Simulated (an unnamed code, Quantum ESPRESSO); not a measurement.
## Mode couplings of Ti (P6_3/mmc) in a second program

Wanted: phonons, linewidths and couplings of Ti (P6_3/mmc) from a second program. The first relaxation steps of the session are not shown, so no cell shown is the starting entry, unless a step says so.

Calculated with the unnamed code and Quantum ESPRESSO 7.5; DFT PBE, scalar-relativistic, plane waves, PAW; PAW set soft_1, in the first sound run; inputs show where later runs differ.

### Step 1. The cell after earlier relaxation steps

Symmetry: P6_3/mmc, No. 194, hexagonal system. The conventional cell has a = 2.936 Å, b = 2.936 Å, c = 4.657 Å, α = 90.00°, β = 90.00°, γ = 120.00°. Nearest to Ti lie 12 Ti at 2.88 to 2.94 Å.

### Step 2. Relaxing tightly for phonons

Phonons are second derivatives about the minimum, so the remaining forces must be small: the thresholds are tightened. Earlier relaxation steps are not shown.

Contents of input.yaml:

```yaml
crystal:
  lattice:
    - [2.936393668, 0.0, 0.0]
    - [-1.468196834, 2.542991512, 0.0]
    - [0.0, 0.0, 4.6567687998]
  atoms:
    - { symbol: Ti, position: [0.3333333333, 0.6666666667, 0.25] }
    - { symbol: Ti, position: [0.6666666667, 0.3333333333, 0.75] }
kpoints:
  mp_grid: { grid: [12, 12, 6] }
hamiltonian:
  xc: pbe
  pseudopotentials: { kind: paw, paw: { folder: soft_1 } }
scf:
  occupations: { method: methfessel_paxton, width: 0.2 }
output:
  forces: true
  stress: true
  eigenvalues: true
relax:
  adjacent_minimum: "off"
  f_tol: 0.001
  max_steps: 60
  cell: { stress_tol: 0.01 }
```

Command:

```console
$ dft run input.yaml --threads 4 --pin off --max-ram 12288MiB --backend cpu --events-out ev --progress --plain --runs-dir out
```

Numbers of over 12 decimals in the logs are rounded to 6 here.

Log:

```text
[the first part of the log is left out]
  E_hartree    = 692.346934
  E_xc         = -232.294628
  E_vxc        = -290.872631  (∫ρ·V_xc dr)
  E_paw        = -2084.227901  (= ΣΔE_a)
  E_vpaw       = -347.618597  (= ΣTr[D̂ρ^β])
  E_aug_tail   = -0.000165  (compensation charges beyond the density's cutoff)
  E_ewald      = -2311.450846
  E_smearing   = 0.003478  (= −TS)
  E_closure    = 0.000000  (closes the sum)
  Σ components = -4999.334540   (vs F -4999.334540, Δ=0.00e0)
--- Forces (eV/Å), atoms counted from 1 ---
  atom   1  Ti     0.00000000    -0.00000000     0.00000000
  atom   2  Ti     0.00000000     0.00000000     0.00000000
  max |Σ_I F_I| component: 1.85e-17 eV/Å
--- Stress (GPa, compression-positive) ---
       -0.000459       0.000000       0.000000
        0.000000      -0.000459       0.000000
        0.000000       0.000000       0.004894
  P = ⅓ Tr σ = 0.0013 GPa (0.013 kbar)
--- Band table (eV; the first three rows and the last of 76) ---
  k-point 0: bands = ["-43.5400", "-43.4025", "-20.1488", "-19.5040", "-19.5040", "-19.4392", "-19.4030", "-19.4030", "7.0960", "10.5942", "14.0346", "14.0528", "14.0528", "14.1648", "14.5521", "14.5521"]
  k-point 1: bands = ["-43.5310", "-43.4119", "-20.1030", "-19.4973", "-19.4973", "-19.4886", "-19.4098", "-19.4098", "7.3285", "10.4643", "13.6805", "13.9577", "13.9577", "14.0371", "14.4299", "14.4299"]
  k-point 2: bands = ["-43.5060", "-43.4373", "-19.9766", "-19.6221", "-19.4788", "-19.4788", "-19.4284", "-19.4284", "7.9885", "9.9092", "13.2736", "13.7115", "13.8807", "13.8807", "14.1743", "14.1743"]
  k-point 75: bands = ["-43.3906", "-43.3906", "-19.9603", "-19.9603", "-19.7744", "-19.7744", "-19.5329", "-19.5329", "12.0326", "12.0326", "12.2035", "12.2035", "13.0543", "13.0543", "14.9564", "14.9564"]
--- Relaxed structure (2 steps of the walk, 2 accepted, 1 SCFs on fresh bases) ---
  F+E_penalty+E_count = -4999.33454033 eV   max|allowed force component| = 1.018e-16 eV/Å   (the final SCF, on the basis selected at the relaxed cell)
  cell:  # Å, volume = 34.7699 Å³
    - [2.937580, 0.0, 0.0]
    - [-1.468790, 2.544019, 0.0]
    - [0.0, 0.0, 4.652573]
  atoms:
    - { symbol: Ti, position: [0.333333, 0.666667, 0.250000] }
    - { symbol: Ti, position: [0.666667, 0.333333, 0.75] }
```

Elapsed: 2 s, on 4 threads of Arm Neoverse V1, shared host; peak memory 0.35 GiB.

Little changed from the start: no atom moved by 0.005 Å and no cell edge by 0.1 %.

Numbers from this step:

| Item | Value |
| --- | --- |
| pressure | 0.001325 GPa |
| volume per atom | 17.38 Å³/atom |
| metallic on mesh | yes |
| gap on the k-mesh | 0 eV |

The largest force is now zero by symmetry and the largest stress component 0.0049 GPa.

### Step 3. Ground state with pw.x

ph.x needs a tightly converged ground state on the same k mesh; the cell is that of the step before.

This step: DFT PBE, scalar-relativistic, plane waves, GBRV ultrasoft pseudopotentials (Quantum ESPRESSO 7.5).

Contents of pw.in:

```
&CONTROL
  calculation = 'scf'
  prefix      = 'x'
  outdir      = './tmp'
  pseudo_dir  = './pseudo'
  tprnfor     = .true.
  tstress     = .true.
/
&SYSTEM
  ibrav       = 4
  celldm(1)   = 5.55122153
  celldm(3)   = 1.58381149
  nat         = 2
  ntyp        = 1
  ecutwfc     = 45.0
  ecutrho     = 360.0
  occupations = 'smearing'
  smearing    = 'fd'
  degauss     = 0.00734986
  nbnd        = 22
/
&ELECTRONS
  conv_thr    = 1.0d-11
  mixing_beta = 0.5
/
ATOMIC_SPECIES
 Ti     47.8670  Ti.upf
ATOMIC_POSITIONS crystal
 Ti     0.333333333   0.666666667   0.250000000
 Ti     0.666666667   0.333333333   0.750000000
K_POINTS automatic
 12 12 6 0 0 0
```

Command:

```console
$ OMP_NUM_THREADS=1 mpirun -n 4 pw.x -nk 4 -in pw.in > pw.x.log
```

Log:

```text
Program PWSCF v.7.5

     This program is part of the open-source Quantum ESPRESSO suite
     for quantum simulation of materials; please cite
         "P. Giannozzi et al., J. Phys.:Condens. Matter 21 395502 (2009);
         "P. Giannozzi et al., J. Phys.:Condens. Matter 29 465901 (2017);
         "P. Giannozzi et al., J. Chem. Phys. 152 154105 (2020);
     in publications or presentations arising from this work. More details at

     G-vector sticks info
     --------------------
     sticks:   dense  smooth     PW     G-vecs:    dense   smooth      PW
     Sum         757     379    121                27077     9535    1725

     Using Slab Decomposition

     bravais-lattice index     =            4
     lattice parameter (alat)  =       5.5512  a.u.
     unit-cell volume          =     234.6388 (a.u.)^3
     number of atoms/cell      =            2
     number of atomic types    =            1
     number of electrons       =        24.00
     number of Kohn-Sham states=           22
     kinetic-energy cutoff     =      45.0000  Ry
     charge density cutoff     =     360.0000  Ry
     scf convergence threshold =      1.0E-11
     mixing beta               =       0.5000
     number of iterations used =            8  plain     mixing
     Exchange-correlation=  SLA  PW   PBX  PBC
                           (   1   4   3   4   0   0   0)

     celldm(1)=   5.551222  celldm(2)=   0.000000  celldm(3)=   1.583811
     celldm(4)=   0.000000  celldm(5)=   0.000000  celldm(6)=   0.000000

     crystal axes: (cart. coord. in units of alat)
               a(1) = (   1.000000   0.000000   0.000000 )
               a(2) = (  -0.500000   0.866025   0.000000 )
               a(3) = (   0.000000   0.000000   1.583811 )

     reciprocal axes: (cart. coord. in units 2 pi/alat)
               b(1) = (  1.000000  0.577350 -0.000000 )
               b(2) = (  0.000000  1.154701  0.000000 )
               b(3) = (  0.000000 -0.000000  0.631388 )

     PseudoPot. # 1 for Ti read from file:
     ./pseudo/Ti.upf
     Pseudo is Ultrasoft + core correction, Zval = 12.0
     Using radial grid of  851 points,  6 beta functions with:
                l(1) =   0
                l(2) =   0
                l(3) =   1
                l(4) =   1
                l(5) =   2
                l(6) =   2
     Q(r) pseudized with  6 coefficients,  rinner =    1.000   1.000   1.000
                                                       1.000   1.000

     atomic species   valence    mass     pseudopotential
     Ti               12.00    47.86700     Ti( 1.00)

     24 Sym. Ops., with inversion, found (12 have fractional translation)

   Cartesian axes

     site n.     atom                  positions (alat units)
         1        Ti     tau(   1) = (  -0.0000000   0.5773503   0.3959529  )
         2        Ti     tau(   2) = (   0.5000000   0.2886751   1.1878586  )

     number of k points=    76  Fermi-Dirac smearing, width (Ry)=  0.0073
                       cart. coord. in units 2pi/alat
        k(    1) = (   0.0000000   0.0000000   0.0000000), wk =   0.0023148
        k(    2) = (   0.0000000   0.0000000   0.1052314), wk =   0.0046296
        k(    3) = (   0.0000000   0.0000000   0.2104628), wk =   0.0046296
        k(    4) = (   0.0000000   0.0000000  -0.3156941), wk =   0.0023148
        k(    5) = (   0.0000000   0.0962250   0.0000000), wk =   0.0138889
        k(    6) = (   0.0000000   0.0962250   0.1052314), wk =   0.0277778
        k(    7) = (   0.0000000   0.0962250   0.2104628), wk =   0.0277778
        k(    8) = (   0.0000000   0.0962250  -0.3156941), wk =   0.0138889
        k(    9) = (   0.0000000   0.1924501   0.0000000), wk =   0.0138889
        k(   10) = (   0.0000000   0.1924501   0.1052314), wk =   0.0277778
        k(   11) = (   0.0000000   0.1924501   0.2104628), wk =   0.0277778
        k(   12) = (   0.0000000   0.1924501  -0.3156941), wk =   0.0138889
        k(   13) = (   0.0000000   0.2886751   0.0000000), wk =   0.0138889
        k(   14) = (   0.0000000   0.2886751   0.1052314), wk =   0.0277778
        k(   15) = (   0.0000000   0.2886751   0.2104628), wk =   0.0277778
        k(   16) = (   0.0000000   0.2886751  -0.3156941), wk =   0.0138889
[...]
k(   69) = (   0.2500000   0.5292377   0.0000000), wk =   0.0277778
        k(   70) = (   0.2500000   0.5292377   0.1052314), wk =   0.0555556
        k(   71) = (   0.2500000   0.5292377   0.2104628), wk =   0.0555556
        k(   72) = (   0.2500000   0.5292377  -0.3156941), wk =   0.0277778
        k(   73) = (   0.3333333   0.5773503   0.0000000), wk =   0.0046296
        k(   74) = (   0.3333333   0.5773503   0.1052314), wk =   0.0092593
        k(   75) = (   0.3333333   0.5773503   0.2104628), wk =   0.0092593
        k(   76) = (   0.3333333   0.5773503  -0.3156941), wk =   0.0046296

     Dense  grid:    27077 G-vectors     FFT dimensions: (  36,  36,  54)

     Smooth grid:     9535 G-vectors     FFT dimensions: (  24,  24,  40)

     Check: negative core charge=   -0.000016

     Initial potential from superposition of free atoms

     starting charge      21.9999, renormalised to      24.0000

     negative rho (up, down):  2.332E-03 0.000E+00
     Starting wfcs are   20 randomized atomic wfcs +    2 random wfcs

     Self-consistent Calculation

     iteration #  1     ecut=    45.00 Ry     beta= 0.50
     Davidson diagonalization with overlap
     ethr =  1.00E-02,  avg # of iterations =  4.8

     negative rho (up, down):  2.466E-03 0.000E+00

     total energy              =    -238.16980926 Ry
     estimated scf accuracy    <       1.31162373 Ry

     iteration #  2     ecut=    45.00 Ry     beta= 0.50
     Davidson diagonalization with overlap
     ethr =  5.47E-03,  avg # of iterations =  2.1

     negative rho (up, down):  2.010E-03 0.000E+00

     total energy              =    -238.49840793 Ry
     estimated scf accuracy    <       0.02813919 Ry

     iteration #  3     ecut=    45.00 Ry     beta= 0.50
     Davidson diagonalization with overlap
     ethr =  1.17E-04,  avg # of iterations =  3.7

     negative rho (up, down):  1.594E-03 0.000E+00

     total energy              =    -238.50373938 Ry
     estimated scf accuracy    <       0.00056625 Ry

     iteration #  4     ecut=    45.00 Ry     beta= 0.50
     Davidson diagonalization with overlap
     ethr =  2.36E-06,  avg # of iterations =  3.9

     negative rho (up, down):  1.571E-03 0.000E+00

     total energy              =    -238.50379960 Ry
[...]
k = 0.0000 0.0000 0.1052 (  1189 PWs)   bands (ev):

   -43.4219 -43.3028 -19.9806 -19.3845 -19.3845 -19.3660 -19.2970 -19.2970
     7.4356  10.5790  13.7984  14.0744  14.0744  14.1616  14.5465  14.5465
    15.2688  15.2688  16.5673  16.5673  22.5225  27.7000

          k = 0.0000 0.0000 0.2105 (  1183 PWs)   bands (ev):

   -43.3969 -43.3281 -19.8543 -19.4996 -19.3660 -19.3660 -19.3156 -19.3156
     8.0970  10.0216  13.3938  13.8350  13.9980  13.9980  14.2912  14.2912
    15.7482  15.7482  16.4888  16.4888  24.4567  27.3353

          k = 0.0000 0.0000-0.3157 (  1194 PWs)   bands (ev):

   -43.3626 -43.3626 -19.6788 -19.6788 -19.3408 -19.3408 -19.3408 -19.3408
     9.0562   9.0562  13.4825  13.4825  14.0751  14.0751  14.0751  14.0751
    16.2047  16.2047  16.2047  16.2047  26.5055  26.5055

          k = 0.0000 0.0962 0.0000 (  1175 PWs)   bands (ev):

   -43.4241 -43.2907 -20.0112 -19.4223 -19.4016 -19.3230 -19.3227 -19.2943
     7.3970  10.8624  13.7947  13.8455  14.3062  14.5157  14.5914  14.7906
    14.9067  14.9180  16.6160  17.0984  21.6690  27.8988

          k = 0.0000 0.0962 0.1052 (  1176 PWs)   bands (ev):

   -43.4153 -43.2998 -19.9680 -19.4146 -19.3945 -19.3847 -19.3152 -19.3015
     7.6255  10.7390  13.4696  13.8378  14.1876  14.2431  14.5446  14.6543
    15.2060  15.2311  16.6101  16.9297  22.5392  27.7168

          k = 0.0000 0.0962 0.2105 (  1191 PWs)   bands (ev):

   -43.3911 -43.3244 -19.8490 -19.5143 -19.3923 -19.3749 -19.3336 -19.3212
     8.2748  10.1835  13.1699  13.7897  13.8806  14.1016  14.3187  14.3984
    15.7096  15.7490  16.5004  16.6421  24.5116  27.4300

          k = 0.0000 0.0962-0.3157 (  1202 PWs)   bands (ev):

   -43.3578 -43.3578 -19.6836 -19.6836 -19.3626 -19.3626 -19.3481 -19.3481
     9.2207   9.2207  13.3553  13.3553  14.0466  14.0466  14.1804  14.1804
    16.1870  16.1870  16.2541  16.2541  26.6073  26.6073

          k = 0.0000 0.1925 0.0000 (  1182 PWs)   bands (ev):

[...]
14.9008  15.1380  16.7360  18.2030  21.6133  26.7509

          k = 0.0000 0.1925 0.1052 (  1182 PWs)   bands (ev):

[...]
15.2006  15.2787  16.6980  17.7259  22.6110  26.8308

          k = 0.0000 0.1925 0.2105 (  1190 PWs)   bands (ev):

[...]
15.6686  15.8072  16.5227  17.0274  24.6858  27.0599

          k = 0.0000 0.1925-0.3157 (  1188 PWs)   bands (ev):

[...]
16.1593  16.1593  16.4040  16.4040  26.8642  26.8642

          k = 0.0000 0.2887 0.0000 (  1190 PWs)   bands (ev):

[...]
15.3786  15.6514  16.8482  19.4922  21.5307  24.6463

          k = 0.0000 0.2887 0.1052 (  1194 PWs)   bands (ev):

[...]
15.5484  15.5924  16.7789  18.5951  22.7963  24.8143

          k = 0.0000 0.2887 0.2105 (  1188 PWs)   bands (ev):

[...]
15.8166  15.9736  16.5568  17.4786  24.9576  25.3005

          k = 0.0000 0.2887-0.3157 (  1192 PWs)   bands (ev):

[...]
16.2041  16.2041  16.6170  16.6170  26.0208  26.0208

          k = 0.0000 0.3849 0.0000 (  1202 PWs)   bands (ev):

[...]
k = 0.0000 0.3849 0.1052 (  1192 PWs)   bands (ev):

[...]
k = 0.0000 0.3849 0.2105 (  1197 PWs)   bands (ev):

[...]
k = 0.0000 0.3849-0.3157 (  1190 PWs)   bands (ev):

[...]
k = 0.0000 0.4811 0.0000 (  1202 PWs)   bands (ev):

[...]
k = 0.0000 0.4811-0.3157 (  1190 PWs)   bands (ev):

[...]
k = 0.0000-0.5774 0.0000 (  1204 PWs)   bands (ev):

[...]
k = 0.0000-0.5774 0.1052 (  1208 PWs)   bands (ev):

[...]
k = 0.0000-0.5774 0.2105 (  1200 PWs)   bands (ev):

[...]
k = 0.0000-0.5774-0.3157 (  1184 PWs)   bands (ev):

[...]
k = 0.0833 0.1443-0.3157 (  1190 PWs)   bands (ev):

[...]
k = 0.0833 0.2406-0.3157 (  1184 PWs)   bands (ev):

[...]
k = 0.0833 0.3368-0.3157 (  1192 PWs)   bands (ev):

[...]
k = 0.0833 0.4330-0.3157 (  1194 PWs)   bands (ev):

[...]
k = 0.0833 0.5292-0.3157 (  1192 PWs)   bands (ev):

[...]
k = 0.1667 0.2887-0.3157 (  1194 PWs)   bands (ev):

[...]
k = 0.1667 0.3849-0.3157 (  1202 PWs)   bands (ev):

[...]
k = 0.1667 0.4811-0.3157 (  1194 PWs)   bands (ev):

[...]
k = 0.1667 0.5774-0.3157 (  1204 PWs)   bands (ev):

[...]
k = 0.2500 0.4330 0.1052 (  1206 PWs)   bands (ev):

[...]
k = 0.2500 0.4330 0.2105 (  1198 PWs)   bands (ev):

[...]
k = 0.2500 0.4330-0.3157 (  1196 PWs)   bands (ev):

[...]
k = 0.2500 0.5292 0.0000 (  1201 PWs)   bands (ev):

[...]
k = 0.2500 0.5292 0.1052 (  1207 PWs)   bands (ev):

[...]
k = 0.2500 0.5292 0.2105 (  1200 PWs)   bands (ev):

[...]
k = 0.2500 0.5292-0.3157 (  1202 PWs)   bands (ev):

[...]
16.6428  16.6428  19.2277  19.2277  22.2240  22.2240

          k = 0.3333 0.5774 0.0000 (  1194 PWs)   bands (ev):

   -43.2815 -43.2815 -19.7753 -19.6649 -19.6649 -19.5974 -19.5974 -19.5457
    11.7090  12.0018  12.0018  12.0921  13.6258  13.6258  14.8951  16.4647
    16.4647  16.7022  19.3616  19.7639  19.7639  24.4025

          k = 0.3333 0.5774 0.1052 (  1206 PWs)   bands (ev):

   -43.2815 -43.2815 -19.7602 -19.7417 -19.7417 -19.5614 -19.5195 -19.5195
    11.7928  12.0663  12.0663  12.1211  13.5213  13.5213  14.8672  16.3105
    16.5003  16.5003  19.7971  19.8347  19.8347  23.6649

          k = 0.3333 0.5774 0.2105 (  1197 PWs)   bands (ev):

   -43.2815 -43.2815 -19.8160 -19.8160 -19.7187 -19.6039 -19.4430 -19.4430
    11.9878  12.1720  12.2210  12.2210  13.2983  13.2983  14.8632  15.6085
    16.5483  16.5483  20.0183  20.0183  20.6754  22.6309

          k = 0.3333 0.5774-0.3157 (  1200 PWs)   bands (ev):

   -43.2814 -43.2814 -19.8434 -19.8434 -19.6616 -19.6616 -19.4145 -19.4145
    12.1476  12.1476  12.3215  12.3215  13.1686  13.1686  15.0738  15.0738
    16.5616  16.5616  20.1390  20.1390  21.6407  21.6407

     the Fermi energy is    13.3729 ev

!    total energy              =    -238.50385301 Ry
     estimated scf accuracy    <          8.7E-13 Ry
     smearing contrib. (-TS)   =      -0.00567692 Ry
     internal energy E=F+TS    =    -238.49817608 Ry

     The total energy is F=E-TS. E is the sum of the following terms:
     one-electron contribution =     -81.05493907 Ry
     hartree contribution      =      48.52204031 Ry
     xc contribution           =     -36.07677343 Ry
     ewald contribution        =    -169.88850389 Ry

     convergence has been achieved in  10 iterations

     negative rho (up, down):  1.559E-03 0.000E+00

     Forces acting on atoms (cartesian axes, Ry/au):

     atom    1 type  1   force =     0.00000000    0.00000000    0.00000000
     atom    2 type  1   force =     0.00000000    0.00000000    0.00000000

     Total force =     0.000000     Total SCF correction =     0.000000

     Computing stress (Cartesian axis) and pressure

     negative rho (up, down):  1.559E-03 0.000E+00
          total   stress  (Ry/bohr**3)                   (kbar)     P=        1.84
   0.00001284   0.00000000   0.00000000            1.89        0.00        0.00
   0.00000000   0.00001284   0.00000000            0.00        1.89        0.00
   0.00000000   0.00000000   0.00001179            0.00        0.00        1.73

     Writing all to output data dir ./tmp/x.save/ :
     XML data file, charge density, pseudopotentials, collected wavefunctions

   JOB DONE.
```

Numbers from this step:

```yaml
pressure: 0.1837 GPa
```

With these potentials, mesh and smearing the cell is at 0.18 GPa.

(Part 1 of 4 ends here.)

[Logs are printed without paths, hosts, clocks, repeated set-up lines and the standing remarks that a program may print on its own settings, such as how far it seeks lower states.]

[Hosts, paths, dates, database ids (printed as entryN), source tags and the programs' standing remarks are cut or masked in the printed files.]
